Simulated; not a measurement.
# Simulated STM of 2H-MoSSe on Au(111), part 2 of 3

Aim: Tersoff-Hamann images and vacuum spectra of 2H-MoSSe on Au(111).

Plane-wave DFT, PBE-D3(BJ), built-in PAW (the session's first sound run).

So far. Step 2 (Relaxing the slab): The work function of the upper face is 5.25 eV.

**3. Band densities for the images**

This step: plane-wave DFT, PBE-D3(BJ), built-in PAW; Tersoff-Hamann images.

In the Tersoff-Hamann model the current follows the density of the states between the Fermi level and the bias, at the tip's place. That density is a faint tail, so the mesh is dense, empty bands are added and converged tightly, and narrow windows give the spectrum.

The input, input.yaml:

```yaml
crystal:
  lattice:
    - [5.6291651246, 0.0, 0.0]
    - [-2.8145825623, 4.875, 0.0]
    - [0.0, 0.0, 30.4598386731]
  atoms:
    - { symbol: Au, position: [0.0, 0.0, 0.2790559757] }
    - { symbol: Au, position: [0.0, 0.5, 0.2790559757] }
    - { symbol: Au, position: [0.5, 0.0, 0.2790559757] }
    - { symbol: Au, position: [0.5, 0.5, 0.2790559757] }
    - { symbol: Au, position: [0.3333333333, 0.1666666667, 0.3563902362] }
    - { symbol: Au, position: [0.3333333333, 0.6666666667, 0.3563902362] }
    - { symbol: Au, position: [0.8333333333, 0.1666666667, 0.3563902362] }
    - { symbol: Au, position: [0.8333333333, 0.6666666667, 0.3563902362] }
    - { symbol: Au, position: [0.1672962442, 0.3335709332, 0.4371086346] }
    - { symbol: Au, position: [0.1666666667, 0.8333333333, 0.4364114436] }
    - { symbol: Au, position: [0.6664290668, 0.333725311, 0.4371086346] }
    - { symbol: Au, position: [0.666274689, 0.8327037558, 0.4371086346] }
    - { symbol: Au, position: [-0.0013466324, -0.0014339556, 0.5189661086] }
    - { symbol: Au, position: [0.0014339556, 0.5000873233, 0.5189661086] }
    - { symbol: Au, position: [0.4999126767, 0.0013466324, 0.5189661086] }
    - { symbol: Au, position: [0.5, 0.5, 0.521068238] }
    - { symbol: Se, position: [0.5, 0.5, 0.6136950681] }
    - { symbol: Se, position: [0.8333333333, 0.1666666667, 0.6133428901] }
    - { symbol: Se, position: [0.1666666667, 0.8333333333, 0.6133668891] }
    - { symbol: Mo, position: [0.5000591174, 0.8338077302, 0.6691747502] }
    - { symbol: Mo, position: [0.8337486128, 0.4999408826, 0.6691747502] }
    - { symbol: Mo, position: [0.1661922698, 0.1662513872, 0.6691747502] }
    - { symbol: S, position: [0.5, 0.5, 0.7190905395] }
    - { symbol: S, position: [0.8333333333, 0.1666666667, 0.7191713573] }
    - { symbol: S, position: [0.1666666667, 0.8333333333, 0.719162453] }
kpoints:
  mp_grid: { grid: [12, 12, 1] }
hamiltonian:
  xc: pbe
  dispersion: d3bj
scf:
  occupations: { method: fermi_dirac, width: 0.05 }
  convergence: { dr2_threshold: 1.0e-09 }
  n_extra_bands: 46
efield:
  axis: 3
  dipole_correction: true
  ramp_position: 0.97
  ramp_width: 0.06
output:
  band_densities:
    - { e_range: [-0.05, 0] }
    - { e_range: [-0.4, 0] }
    - { e_range: [-1.2, 0] }
    - { e_range: [0, 0.05] }
    - { e_range: [0, 0.4] }
    - { e_range: [0, 1.2] }
    - { e_range: [-2.0, -1.8] }
    - { e_range: [-1.8, -1.6] }
    - { e_range: [-1.6, -1.4] }
    - { e_range: [-1.4, -1.2] }
    - { e_range: [-1.2, -1.0] }
    - { e_range: [-1.0, -0.8] }
    - { e_range: [-0.8, -0.6] }
    - { e_range: [-0.6, -0.4] }
    - { e_range: [-0.4, -0.2] }
    - { e_range: [-0.2, 0.0] }
    - { e_range: [0.0, 0.2] }
    - { e_range: [0.2, 0.4] }
    - { e_range: [0.4, 0.6] }
    - { e_range: [0.6, 0.8] }
    - { e_range: [0.8, 1.0] }
    - { e_range: [1.0, 1.2] }
    - { e_range: [1.2, 1.4] }
    - { e_range: [1.4, 1.6] }
    - { e_range: [1.6, 1.8] }
    - { e_range: [1.8, 2.0] }
  band_residual_tolerance: 0.0001
  dos: { projected: true, e_range: [-5, 4] }
  write_potential: true
  write_density: true
  volumetric_format: npy
```

Launch:

```console
> dft run input.yaml --threads 4 --pin off --max-ram 12288MiB --backend cpu --events-out ev --progress --plain --runs-dir out
```

Numbers of over 12 decimals in the logs are rounded to 6 here.

What it wrote:

```text
[...]
Crystal: 25 atoms, lattice volume = 835.884 Å³
Basis set: ecut = 420 eV, 16409 PW (Γ)
Bands: 252, of which v1, the nominal top of the filled ones, is band 206 counted from 1 (205 counted from 0)
Symmetry: 3 space group operations
[...]
k-points: 26 of 144 (time reversal used)
[...]
SCF iter   1: F=—  HF=-244387.672102 eV  |F-HF|=—  |Δ(HF+E_count)|=         —  Δρ=3.53e-3  dr2=1.37e0  ethr=1.77e-3  p=-0.097 e·Å  D=-2.11e-2 V/Å  ΔV_dip=0.64 eV  dr2_dipole=2.79e-1  V_vac-E_F(+/−)=5.24/4.60 eV  ⟨swp⟩=7.5  Hψ=27128  notcnv=0  defer=524
[...]
SCF iter  14: F=-244387.653646 eV  HF=-244387.653646 eV  |F-HF|=1.02e-9  |Δ(HF+E_count)|=  8.15e-10  Δρ=6.61e-8  dr2=1.42e-10  ethr=1.00e-12  p=-0.002 e·Å  D=-4.62e-4 V/Å  ΔV_dip=0.01 eV  dr2_dipole=2.38e-11  V_vac-E_F(+/−)=5.25/5.23 eV  ⟨swp⟩=3.0  Hψ=16674  notcnv=0
SCF 1 converged in 14 iterations: F = -244387.653646 eV  dr2 = 1.42e-10
[...]
WARN: The output density's exchange-correlation potential varies sharply where the density is thin. Do not read a vacuum level from v_tot or v_xc, or from such a field of the output density. On a cell that repeats whose density bears no net charge and no dipole along the vacuum's axis use v_es (v_loc + v_h of the components); under efield.dipole_correction with no amplitude use v_es + v_field, which holds any externa [...]
SCF converged after 14 iterations
Free energy (F): -244387.653646 eV
[...]
Internal energy: -244387.589619 eV  (E = F + TS)
E sigma→0 (E₀):  -244387.621632 eV
Entropy (-TS):   -0.064027 eV (-2.561 meV/atom)
Fermi energy:    6.734119 eV
Dipole field:    D = -0.000465 V/Å  (p = -0.002150 e·Å, saw-weighted, corrected)
Work function:   Φ+ = 5.2470 eV   Φ− = 5.2329 eV
[...]
--- Band table (eV; the first three rows and the last of 26) ---
  k-point 0: bands = [... 202 lower, 6.6276, 6.6276, 6.6759, 7.4594, 7.4594, 7.6921, 7.6921, 7.7253, ... 42 higher]
  k-point 1: bands = [... 202 lower, 6.1456, 6.6927, 6.7202, 6.8764, 7.4661, 7.4813, 7.5339, 7.5727, ... 42 higher]
  k-point 2: bands = [... 202 lower, 5.8309, 6.3427, 6.7950, 6.8117, 6.9992, 7.3435, 7.3829, 7.7016, ... 42 higher]
  k-point 25: bands = [... 202 lower, 5.0493, 5.0505, 5.7675, 5.7680, 5.8420, 7.4466, 7.4470, 7.4711, ... 42 higher]
--- Band densities, each state counted as filled ---
  window                                       electrons  max residual (eV)  cut levels
  e_range: [-0.05, 0]                           0.333333             1.7e-6           0
  e_range: [-0.4, 0]                            1.958333             1.7e-6           0
  e_range: [-1.2, 0]                            7.847222             1.7e-6           0
  e_range: [0, 0.05]                            0.333333             1.9e-6           0
  e_range: [0, 0.4]                             2.416667             8.2e-6           0
  e_range: [0, 1.2]                             8.875000             2.7e-5           0
  e_range: [-2, -1.8]                           6.166667             4.2e-7           0
  e_range: [-1.8, -1.6]                         3.791667             5.5e-7           0
  e_range: [-1.6, -1.4]                         3.458333             5.2e-7           0
  e_range: [-1.4, -1.2]                         3.083333             1.2e-6           0
  e_range: [-1.2, -1]                           2.180556             1.3e-6           0
  e_range: [-1, -0.8]                           1.944444             9.8e-7           0
  e_range: [-0.8, -0.6]                         0.597222             8.6e-7           0
  e_range: [-0.6, -0.4]                         1.166667             8.8e-7           0
  e_range: [-0.4, -0.2]                         0.833333             1.3e-6           0
  e_range: [-0.2, 0]                            1.125000             1.7e-6           0
  e_range: [0, 0.2]                             2.083333             8.2e-6           0
  e_range: [0.2, 0.4]                           0.333333             5.0e-6           0
  e_range: [0.4, 0.6]                           0.666667             8.4e-6           0
  e_range: [0.6, 0.8]                           2.111111             2.1e-5           0
  e_range: [0.8, 1]                             1.291667             2.7e-5           0
  e_range: [1, 1.2]                             2.388889             2.4e-5           0
  e_range: [1.2, 1.4]                           3.708333             1.5e-5           0
  e_range: [1.4, 1.6]                           2.875000             1.4e-5           0
  e_range: [1.6, 1.8]                           4.291667             1.9e-5           0
  e_range: [1.8, 2]                             2.736111             1.5e-5           0
```

It took 7.3 min on 4 threads of Arm Neoverse V1, shared host; peak memory 7.8 GiB.

In the SCF lines HF is the Harris–Foulkes energy and dr2 the Hartree energy of the density residual, in eV; the loop may stop once dr2 is under the threshold and the program's other checks hold. Hψ counts applications of the Hamiltonian.

Numbers from this step:

| Quantity | Value |
| --- | --- |
| energy at zero smearing | -244387.6216 eV |
| work function, upper face | 5.247 eV |
| dipole along the normal | -0.002150 e·Å |
| decay constant at -0.05 V | 1.220 Å⁻¹ |
| decay constant at -0.4 V | 1.213 Å⁻¹ |
| decay constant at -1.2 V | 1.268 Å⁻¹ |
| decay constant at +0.05 V | 1.236 Å⁻¹ |
| decay constant at +0.4 V | 1.252 Å⁻¹ |
| decay constant at +1.2 V | 1.186 Å⁻¹ |

Tip height over the top atom over a1 and a2. Constant current at the density 1.181e-07 e/Å^3, sample bias +0.4 V.

Ten even steps from '_' (4.471 Å) to '@' (4.565 Å):
```
__..::--------::..________..::::::....__
..::--======--::..________....::........
::--========--::________..::::::........
::--======--::....__....::----::::::..::
----====----::......::--======--::::::::
::------::::::::::--==++++++++==--::::::
::::::::::::::--==++**####**++==--::....
..........::--==++##%%%%%%##++==::....__
____....::::==++##%%@@@@%%##++--..______
____....::--++**%%@@@@@@%%**==::..______
__......::==++##%%@@@@%%##++--..________
......::--==++##%%%%%%##++==::..____....
::::::::--==++**####**++==--::......::::
::::..::::--==++++++++==--::..::::::----
::::......::--======--::::::::::--------
::..____....::----::::....::::--======--
..________..::::::::......::----====--::
..______....::::..........::----==----::
________..::::::....____..::::------::..
____..::::--::::..______....::::::::..__
```
Columns: a1 from 0 to 0.95; rows upwards: a2 from 0 to 0.95.

Tip height over the top atom over a1 and a2. Constant current at the density 9.191e-07 e/Å^3, sample bias -0.05 V.

Values in Å, 12 rows by 16 columns, each cell a mean:
```
2.99 3.02 3.05 3.07 3.07 3.04 3.01 2.98 2.96 2.96 2.98 2.99 2.99 2.97 2.96 2.96
3.02 3.06 3.09 3.09 3.07 3.03 2.99 2.96 2.94 2.95 2.96 2.96 2.96 2.95 2.95 2.98
3.04 3.07 3.08 3.08 3.04 3.00 2.97 2.95 2.96 2.97 2.97 2.97 2.96 2.95 2.97 3.00
3.03 3.04 3.04 3.02 2.99 2.97 2.97 2.98 3.00 3.02 3.01 3.00 2.97 2.96 2.97 3.00
2.99 3.00 2.99 2.97 2.96 2.97 3.00 3.03 3.05 3.05 3.04 3.01 2.98 2.96 2.96 2.98
2.97 2.96 2.95 2.95 2.96 3.00 3.03 3.06 3.08 3.07 3.04 3.00 2.96 2.95 2.95 2.96
2.98 2.96 2.95 2.95 2.98 3.02 3.05 3.07 3.06 3.04 3.00 2.97 2.95 2.95 2.97 2.98
3.00 2.98 2.96 2.96 2.98 3.01 3.03 3.03 3.02 2.99 2.97 2.96 2.98 3.00 3.01 3.02
3.02 2.99 2.96 2.95 2.97 2.98 2.99 2.99 2.97 2.96 2.96 2.98 3.02 3.05 3.06 3.05
3.01 2.97 2.95 2.94 2.96 2.96 2.96 2.95 2.95 2.96 2.98 3.02 3.06 3.08 3.08 3.05
2.98 2.96 2.95 2.97 2.98 2.98 2.97 2.96 2.95 2.97 3.00 3.04 3.07 3.07 3.05 3.02
2.97 2.97 2.99 3.01 3.03 3.02 3.00 2.97 2.96 2.98 3.00 3.03 3.04 3.03 3.01 2.98
```
Columns: a1 from 0 to 0.95; rows upwards: a2 from 0 to 0.95.

Tip height over the top atom over a1 and a2. Constant current at the density 2.686e-06 e/Å^3, sample bias -0.4 V.

Values in Å, 12 rows by 16 columns, each cell a mean:
```
2.97 3.01 3.05 3.06 3.06 3.04 3.00 2.96 2.95 2.96 2.97 2.98 2.98 2.97 2.95 2.95
3.01 3.05 3.08 3.09 3.06 3.03 2.98 2.95 2.94 2.95 2.96 2.96 2.95 2.94 2.94 2.96
3.03 3.07 3.08 3.07 3.04 3.00 2.96 2.95 2.96 2.97 2.98 2.97 2.96 2.95 2.96 2.99
3.02 3.04 3.03 3.01 2.98 2.97 2.97 2.99 3.02 3.03 3.03 3.01 2.98 2.96 2.97 2.99
2.98 2.99 2.98 2.96 2.96 2.98 3.01 3.05 3.07 3.08 3.06 3.03 2.98 2.96 2.96 2.97
2.95 2.95 2.94 2.94 2.96 3.01 3.05 3.09 3.10 3.09 3.06 3.02 2.97 2.94 2.94 2.95
2.96 2.95 2.94 2.95 2.99 3.03 3.07 3.09 3.09 3.06 3.02 2.98 2.95 2.95 2.96 2.97
3.00 2.98 2.96 2.96 2.99 3.02 3.05 3.05 3.03 3.01 2.98 2.96 2.97 2.99 3.01 3.01
3.02 2.98 2.96 2.96 2.98 2.99 3.00 3.00 2.97 2.96 2.96 2.98 3.02 3.05 3.06 3.05
3.01 2.97 2.94 2.94 2.96 2.96 2.96 2.95 2.94 2.95 2.98 3.02 3.06 3.08 3.08 3.05
2.98 2.95 2.95 2.96 2.97 2.97 2.96 2.95 2.94 2.96 3.00 3.04 3.07 3.07 3.05 3.02
2.95 2.96 2.98 3.01 3.02 3.01 2.99 2.96 2.95 2.97 3.00 3.03 3.04 3.03 3.00 2.97
```
Columns: a1 from 0 to 0.95; rows upwards: a2 from 0 to 0.95.

Tip height over the top atom over a1 and a2. Constant current at the density 7.249e-08 e/Å^3, sample bias -0.4 V.

Ten even steps from '0' (4.487 Å) to '9' (4.531 Å):
```
01345543100001222100
13456543100001111000
24566542100001110001
35666532000112211012
35555321112233221112
34443221223454432122
23322112346666532112
11111123567876532101
00000135689986421000
00001246799976320000
00001246899864210000
11112356787653100011
22112346666432111222
32111234554221123344
32101223332111234554
31000122211012345654
20000111100012456653
10000121100012455542
00012222100012344421
00123332100012333210
```
Columns: a1 from 0 to 0.95; rows upwards: a2 from 0 to 0.95.

Density over a1 and a2. Constant height 4.5 Å over the top atom, sample bias +0.4 V.

Ten even steps from '_' (1.10 × 1e-7 e/Å³) to '@' (1.40 × 1e-7 e/Å³):
```
__..::::----::::..________..........____
..::----==----::..________..........____
::::--====--::..________....::..........
::--======--::..____....::::::::::......
::--------::::......::----==----::::..::
::::--::::::....::--==++++++==--::::..::
..::::::....::::--++**####**++==::......
..........::::==++##%%%%%%##++--::..____
______....::--++##%%@@@@%%##++--..______
______..::--==**%%@@@@@@%%**==::..______
____....::--++##%%@@@@%%##++--..________
........::==++##%%%%%%##++--::..______..
......::::--++**####**++==::............
::......::--==++++++==--::::....::::::::
::........::----==----::......::--------
::..____....::::::::::......::----==----
..________....::::..........::--====--::
__________..........____....::------::..
________..::::....______....::----::....
____....::::::::..________..::::::....__
```
Columns: a1 from 0 to 0.95; rows upwards: a2 from 0 to 0.95.

Local density of states 4 A over the top atom against energy, zero at the Fermi level; values in e/(Å³ eV):

| energy (eV) | mean over the cell | over S (atom 23) | over Mo (atom 20) |
| --- | --- | --- | --- |
| -1.90 | 1.1e-6 | 2.9e-6 | 6.4e-7 |
| -1.70 | 1.2e-6 | 1.8e-6 | 8.8e-7 |
| -1.50 | 6.1e-6 | 8.8e-6 | 4.5e-6 |
| -1.30 | 5.9e-6 | 8.0e-6 | 4.5e-6 |
| -1.10 | 1.0e-5 | 1.2e-5 | 9.4e-6 |
| -0.90 | 1.5e-5 | 1.7e-5 | 1.4e-5 |
| -0.70 | 1.3e-6 | 1.4e-6 | 1.3e-6 |
| -0.50 | 3.6e-7 | 4.3e-7 | 3.0e-7 |
| -0.30 | 1.3e-7 | 1.4e-7 | 1.1e-7 |
| -0.10 | 1.1e-6 | 1.2e-6 | 1.1e-6 |
| -0.03 | 1.7e-6 | 1.8e-6 | 1.6e-6 |
| 0.03 | 2.1e-6 | 2.5e-6 | 1.9e-6 |
| 0.10 | 1.4e-6 | 1.8e-6 | 1.3e-6 |
| 0.30 | 6.4e-7 | 7.6e-7 | 5.8e-7 |
| 0.50 | 1.3e-6 | 1.5e-6 | 1.1e-6 |
| 0.70 | 1.3e-6 | 1.6e-6 | 1.1e-6 |
| 0.90 | 3.4e-7 | 4.9e-7 | 2.7e-7 |
| 1.10 | 8.7e-6 | 9.2e-6 | 8.3e-6 |
| 1.30 | 1.9e-5 | 1.9e-5 | 1.8e-5 |
| 1.50 | 1.2e-5 | 1.0e-5 | 1.2e-5 |
| 1.70 | 9.5e-5 | 9.5e-5 | 9.4e-5 |
| 1.90 | 6.1e-5 | 6.4e-5 | 6.0e-5 |

States from 0 to 1.2 eV. The planar mean of the window's density by height over the top atom:

| height over the top atom (Å) | planar mean of the window's density (e/Å³) |
| --- | --- |
| 1.50 | 8.3e-4 |
| 1.75 | 4.9e-4 |
| 2.00 | 2.8e-4 |
| 2.25 | 1.6e-4 |
| 2.50 | 9.2e-5 |
| 2.75 | 5.2e-5 |
| 3.00 | 2.9e-5 |
| 3.25 | 1.6e-5 |
| 3.50 | 9.0e-6 |
| 3.75 | 5.0e-6 |
| 4.00 | 2.7e-6 |
| 4.25 | 1.5e-6 |
| 4.50 | 8.4e-7 |
| 4.75 | 4.6e-7 |
| 5.00 | 2.6e-7 |
| 5.25 | 1.4e-7 |
| 5.50 | 8.0e-8 |
| 5.75 | 4.5e-8 |
| 6.00 | 2.5e-8 |
| 6.25 | 1.5e-8 |
| 6.50 | 8.5e-9 |
| 6.75 | 5.1e-9 |
| 7.00 | 3.2e-9 |

Projected DOS per atom over height of the atomic layer and energy from the Fermi level. Layers: Au4 Au4 Au4 Au4 Se3 Mo3 S3 from below.

Values in states/eV, 22 rows by 7 columns, each cell a mean:
```
0.14 0.18 0.22 0.20 0.17 0.32 0.14
0.12 0.13 0.14 0.18 0.50 0.97 0.51
0.10 0.12 0.13 0.11 0.44 0.85 0.47
0.14 0.16 0.16 0.17 0.41 0.98 0.47
0.10 0.13 0.13 0.14 0.65 1.61 0.75
0.25 0.26 0.26 0.27 0.67 2.74 0.96
0.12 0.14 0.13 0.11 0.64 2.50 0.37
0.27 0.27 0.26 0.24 0.20 0.66 0.08
0.18 0.17 0.15 0.14 0.07 0.23 0.03
0.32 0.33 0.34 0.30 0.09 0.15 0.02
0.24 0.18 0.19 0.24 0.07 0.08 0.01
0.26 0.21 0.22 0.24 0.05 0.25 0.08
0.31 0.26 0.27 0.34 0.39 1.61 0.61
0.73 0.35 0.37 0.61 0.50 1.40 0.63
2.03 2.23 1.90 1.59 0.87 0.53 0.59
2.53 2.11 2.02 2.06 1.07 1.10 0.71
2.61 1.77 1.80 2.70 0.69 0.58 0.70
2.04 1.37 1.78 2.17 0.50 1.01 0.99
2.21 1.47 2.00 2.47 0.68 1.06 1.02
2.27 1.60 1.72 2.08 0.78 1.14 1.43
2.63 2.17 2.12 2.46 0.56 0.68 0.81
1.86 2.05 1.99 1.99 0.77 0.64 0.82
```
Columns: height of the atomic layer (Å) from 8.5 to 21.9 (not evenly spaced); rows upwards: energy from the Fermi level (eV) from -4.97 to 3.92.

Band density in the ca plane at fractional y = 0.500, with atoms of Au and Se and Mo and S within 0.2 Å of it.

Values in units of 1e-3 Å⁻³, 8 rows by 16 columns, each cell a mean:
```
1.0 0.4 2.5 2.0 0.5 0.1 0.2 1.3 0.3 0.0 0.0 0.0 0.0 0.0 0.0 0.0
1.0 0.7 0.6 0.9 0.3 0.1 0.5 1.3 0.1 0.0 0.0 0.0 0.0 0.0 0.0 0.0
0.9 0.6 0.8 0.8 0.3 0.6 0.4 0.6 0.2 0.1 0.0 0.0 0.0 0.0 0.0 0.0
1.0 0.4 4.2 3.0 0.4 0.4 0.3 0.1 0.2 0.3 0.1 0.0 0.0 0.0 0.0 0.0
1.0 0.4 2.9 2.2 0.4 0.8 0.3 0.1 0.1 0.2 0.0 0.0 0.0 0.0 0.0 0.0
1.0 0.7 0.6 0.7 0.2 0.4 0.1 0.1 0.1 0.0 0.0 0.0 0.0 0.0 0.0 0.0
1.0 0.6 0.7 1.1 0.3 0.1 0.0 0.1 0.1 0.0 0.0 0.0 0.0 0.0 0.0 0.0
1.1 0.5 3.8 2.6 0.6 0.1 0.1 0.3 0.1 0.0 0.0 0.0 0.0 0.0 0.0 0.0
```
Columns run along c (16.0 Å, from fractional 0.43 to 0.96 of the cell), rows up along a (5.6 Å). Atoms in or near the plane, at fractional coordinates: Au at (0.52, 0.00), Au at (0.52, 0.50), Se at (0.61, 0.50), Mo at (0.67, 0.83), S at (0.72, 0.50).

Band density in the ca plane at fractional y = 0.500, with atoms of Au and Se and Mo and S within 0.2 Å of it.

Values in units of 1e-2 Å⁻³, 8 rows by 16 columns, each cell a mean:
```
0.4 0.3 2.0 1.1 0.2 0.1 0.3 0.7 0.2 0.0 0.0 0.0 0.0 0.0 0.0 0.0
0.5 0.3 0.6 0.5 0.1 0.1 0.5 0.8 0.3 0.0 0.0 0.0 0.0 0.0 0.0 0.0
0.4 0.3 0.7 0.6 0.2 0.4 0.3 0.3 0.1 0.0 0.0 0.0 0.0 0.0 0.0 0.0
0.3 0.4 2.9 1.7 0.4 0.4 0.2 0.1 0.1 0.1 0.0 0.0 0.0 0.0 0.0 0.0
0.3 0.3 2.2 1.3 0.3 0.5 0.2 0.1 0.1 0.1 0.0 0.0 0.0 0.0 0.0 0.0
0.5 0.3 0.5 0.5 0.1 0.2 0.1 0.1 0.0 0.0 0.0 0.0 0.0 0.0 0.0 0.0
0.5 0.3 0.8 0.6 0.1 0.0 0.0 0.0 0.0 0.0 0.0 0.0 0.0 0.0 0.0 0.0
0.3 0.3 2.7 1.3 0.2 0.0 0.1 0.1 0.0 0.0 0.0 0.0 0.0 0.0 0.0 0.0
```
Columns run along c (16.0 Å, from fractional 0.43 to 0.96 of the cell), rows up along a (5.6 Å). Atoms in or near the plane, at fractional coordinates: Au at (0.52, 0.00), Au at (0.52, 0.50), Se at (0.61, 0.50), Mo at (0.67, 0.83), S at (0.72, 0.50).

(Continued in part 3 of 3.)

[Logs are printed without paths, hosts, clocks, repeated set-up lines and the standing remarks that a program may print on its own settings, such as how far it seeks lower states.]

[Hosts, paths, dates, database ids (printed as entryN), source tags and the programs' standing remarks are cut or masked in the printed files.]
